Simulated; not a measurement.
# BP (honeycomb monolayer): band edges against the vacuum level, part 2 of 2

How far do hybrids and GW move each band edge of BP (honeycomb monolayer) on an absolute scale?

Density functionals and G0W0, plane waves, PAW, Coulomb interaction cut off across the vacuum. Known limits of the many-body steps: not at the basis limit; coarse mesh for a sheet.

So far. Step 4 (PBE0, 6×6×1 mesh): The gap stands +1.08 eV against PBE. Step 5 (G0W0@PBE, 70 bands, 6×6×1 mesh): The gap on the mesh goes from 0.88 eV to 1.35 eV, a correction of +0.47 eV. Between the two edge states, bare exchange in place of the xc potential would open the gap by 4.51 eV, and correlation takes back 4.03 eV.

### 6. G0W0@PBE, 190 bands, 6×6×1 mesh

Level of this step: G0W0 on PBE, plane waves, PAW; PAW set soft_1.

Bands and screening cutoff are moved together, since each hides the error of the other.

Input file input.yaml:

```yaml
crystal:
  lattice:
    - [3.2134492997, 0.0, 0.0]
    - [-1.6067246498, 2.7829287273, 0.0]
    - [0.0, 0.0, 23.2]
  atoms:
    - { symbol: B, position: [0.3333333333, 0.6666666667, 0.4999992744] }
    - { symbol: P, position: [0.6666666667, 0.3333333333, 0.5000007256] }
  periodic: [true, true, false]
kpoints:
  mp_grid: { grid: [6, 6, 1] }
hamiltonian:
  xc: pbe
  pseudopotentials: { kind: paw, paw: { folder: soft_1 } }
scf:
  occupations: { method: fixed }
gw:
  n_empty_bands: 186
  ecut_chi: 54.0
  qp_bands: [v2, c2]
  qp_kpoints: band_edges
  screening: { model: contour_deformation }
```

Launch:

```bash
$ dft run input.yaml --threads 4 --pin off --max-ram 17510MiB --backend cpu --events-out ev --progress --plain --runs-dir out
```

Numbers of over 12 decimals in the logs are rounded to 6 here.

Log:

```text
[...]
Crystal: 2 atoms, lattice volume = 207.473 Å³
Basis set: ecut = 420 eV, 4085 PW (Γ)
Bands: 8, of which v1, the nominal top of the filled ones, is band 4 counted from 1 (3 counted from 0)
Symmetry: 12 space group operations
[...]
k-points: 7 of 36 (time reversal used)
[...]
3     5     -3.6519    -7.1309    -3.4120   -10.8847  0.6226    -3.2912    -3.3100  root
     3     6     -2.2867    -7.7450    -4.3794   -12.6895  0.6199    -1.6635    -1.7216  root
     6     3    -11.3846   -17.5540     4.1646   -13.2274  0.5093   -11.5526   -11.5465  root ?
     6     4     -5.1139   -13.7041     0.8446   -12.7303  0.6186    -5.2451    -5.2430  root
     6     5     -4.2337    -7.4721    -3.1741   -11.0068  0.6205    -3.8527    -3.8731  root
     6     6      1.2593    -3.4068    -4.1449    -7.7591  0.6806     1.4704     1.4667  root
[key lines of the parts left out:]
SCF converged after 7 iterations
Free energy (F): -911.674686 eV
Fermi energy:    -5.113918 eV
```

Elapsed: 20 s, on 4 threads of Arm Neoverse V1, shared host; peak memory 1.1 GiB; 73 s of CPU time.

Numbers from this step:

- bands summed: 190
- plane waves in the screening matrix: 165
- G0W0 gap on the mesh: 1.370 eV
- k of the valence top: 0.3333, 0.3333, 0
- k of the conduction bottom: 0.3333, 0.3333, 0
- starting gap on the mesh: 0.8803 eV
- least direct G0W0 gap on the computed points: 1.370 eV

Against the run with 6×6×1 mesh, 66 empty bands, screening to 27 eV, PAW set soft_1 files, the gap moves by +0.015 eV.

### 7. G0W0@PBE, 406 bands, 6×6×1 mesh

input.yaml: that of step 6 with these lines changed.

```diff
@@ -16,5 +16,6 @@
   occupations: { method: fixed }
+  convergence: { dr2_threshold: 1.0e-10 }
 gw:
-  n_empty_bands: 186
-  ecut_chi: 54.0
+  n_empty_bands: 402
+  ecut_chi: 90.0
   qp_bands: [v2, c2]
```

Log:

```text
[...]
Crystal: 2 atoms, lattice volume = 207.473 Å³
Basis set: ecut = 420 eV, 4085 PW (Γ)
Bands: 8, of which v1, the nominal top of the filled ones, is band 4 counted from 1 (3 counted from 0)
Symmetry: 12 space group operations
[...]
k-points: 7 of 36 (time reversal used)
[...]
3     5     -3.6518    -7.1308    -3.5520   -10.8846  0.6189    -3.4444    -3.4500  root
     3     6     -2.2866    -7.7450    -4.5315   -12.6894  0.6188    -1.8459    -1.8736  root
     6     3    -11.3844   -17.5540     4.0247   -13.2274  0.5078   -11.7096   -11.6862  root ?
     6     4     -5.1138   -13.7042     0.6809   -12.7303  0.6142    -5.4194    -5.4068  root
     6     5     -4.2335    -7.4720    -3.3237   -11.0068  0.6167    -4.0164    -4.0224  root
     6     6      1.2594    -3.4067    -4.2323    -7.7591  0.6798     1.3806     1.3794  root
[key lines of the parts left out:]
SCF converged after 9 iterations
Free energy (F): -911.674686 eV
Fermi energy:    -5.113835 eV
```

It took 91 s on 4 threads; peak memory 2.7 GiB; 5.8 min of CPU time.

Numbers from this step:

```yaml
bands_summed: 406
plane_waves_in_the_screening_matrix: 425
g0w0_gap_on_the_mesh: 1.384 eV
k_of_the_valence_top: 0.3333, 0.3333, 0
k_of_the_conduction_bottom: 0.3333, 0.3333, 0
starting_gap_on_the_mesh: 0.8803 eV
least_direct_g0w0_gap_on_the_computed_points: 1.384 eV
```

Against the run with 6×6×1 mesh, 186 empty bands, screening to 54 eV, PAW set soft_1 files, the gap moves by +0.014 eV.

### 8. G0W0@PBE, 742 bands, 6×6×1 mesh

input.yaml: that of step 7 with these lines changed.

```diff
@@ -16,6 +16,5 @@
   occupations: { method: fixed }
-  convergence: { dr2_threshold: 1.0e-10 }
 gw:
-  n_empty_bands: 402
-  ecut_chi: 90.0
+  n_empty_bands: 738
+  ecut_chi: 135.0
   qp_bands: [v2, c2]
```

Log:

```text
[...]
Crystal: 2 atoms, lattice volume = 207.473 Å³
Basis set: ecut = 420 eV, 4085 PW (Γ)
Bands: 8, of which v1, the nominal top of the filled ones, is band 4 counted from 1 (3 counted from 0)
Symmetry: 12 space group operations
[...]
k-points: 7 of 36 (time reversal used)
[...]
3     5     -3.6519    -7.1309    -3.6272   -10.8847  0.6178    -3.5232    -3.5253  root
     3     6     -2.2867    -7.7450    -4.6225   -12.6895  0.6197    -1.9481    -1.9647  root
     6     3    -11.3846   -17.5540     3.9448   -13.2274  0.5072   -11.8058   -11.7663  root ?
     6     4     -5.1139   -13.7041     0.5940   -12.7303  0.6132    -5.5167    -5.4937  root
     6     5     -4.2337    -7.4721    -3.4011   -11.0068  0.6156    -4.0979    -4.1001  root
     6     6      1.2593    -3.4068    -4.2727    -7.7591  0.6840     1.3396     1.3390  root
[key lines of the parts left out:]
SCF converged after 7 iterations
Free energy (F): -911.674686 eV
Fermi energy:    -5.113918 eV
```

Run time: 5.4 min. Hardware: 4 threads; peak memory 6.3 GiB; 20 min of CPU time.

This step gave:

```yaml
bands_summed: 742
plane_waves_in_the_screening_matrix: 661
g0w0_gap_on_the_mesh: 1.394 eV
k_of_the_valence_top: 0.3333, 0.3333, 0
k_of_the_conduction_bottom: 0.3333, 0.3333, 0
starting_gap_on_the_mesh: 0.8803 eV
least_direct_g0w0_gap_on_the_computed_points: 1.394 eV
```

Against the run with 6×6×1 mesh, 402 empty bands, screening to 90 eV, PAW set soft_1 files, the gap moves by +0.009 eV.

### 9. Edges on one scale

Energies in eV below the vacuum level of the top face. Times are wall times on 4 threads of Arm Neoverse V1, shared host, good to a factor of about two.

```
              level   mesh  ionisation potential  electron affinity  difference     time
                PBE  9×9×1                  5.12               4.23        0.89    2.5 s
              HSE06  6×6×1                  5.44               4.08        1.36     15 s
               PBE0  6×6×1                  5.75               3.78        1.97     14 s
 G0W0@PBE, 70 bands  6×6×1                  4.96               3.60        1.35    5.5 s
G0W0@PBE, 190 bands  6×6×1                  5.24               3.87        1.37     20 s
G0W0@PBE, 406 bands  6×6×1                  5.41               4.02        1.38     91 s
G0W0@PBE, 742 bands  6×6×1                  5.49               4.10        1.39  5.4 min
```

### 10. Summary of results

```yaml
pbe: IP 5.12 eV, EA 4.23 eV
hse06: IP 5.44 eV, EA 4.08 eV
pbe0: IP 5.75 eV, EA 3.78 eV
g0w0_pbe_742_bands_short_of_the_band_limit: IP 5.49 eV, EA 4.10 eV
estimated_g0w0_limit: IP 5.60 eV, EA 4.19 eV
known_limits: not at the basis limit; coarse mesh for a sheet
```

**Reading.** From 70 to 742 bands the ionisation potential grows by +0.53 eV while the gap changes by +0.04 eV. A line in one over the bands estimates limits of 5.60 eV and 4.19 eV; the pair below gives 5.55 eV for the first. Absolute G0W0 levels, the valence edge above all, usually converge more slowly with bands than the gap, and all values hold for this one mesh. The mesh in the plane is coarse for a sheet; gap and any exciton binding can still move on denser ones.

[Paths, hosts, dates, memory and timing lines, banners, echoed tables and standing remarks are left out of the program output.]

[Logs are printed without paths, hosts, clocks, repeated set-up lines and the standing remarks that a program may print on its own settings, such as how far it seeks lower states.]

[Runs of the session that timed out or met a known fault of the program may be left out.]

[Cells called generated may have been cut or substituted from an entry of the Crystallography Open Database or the Materials Project.]

[Hosts, paths, dates, database ids (printed as entryN), source tags and the programs' standing remarks are cut or masked in the printed files.]
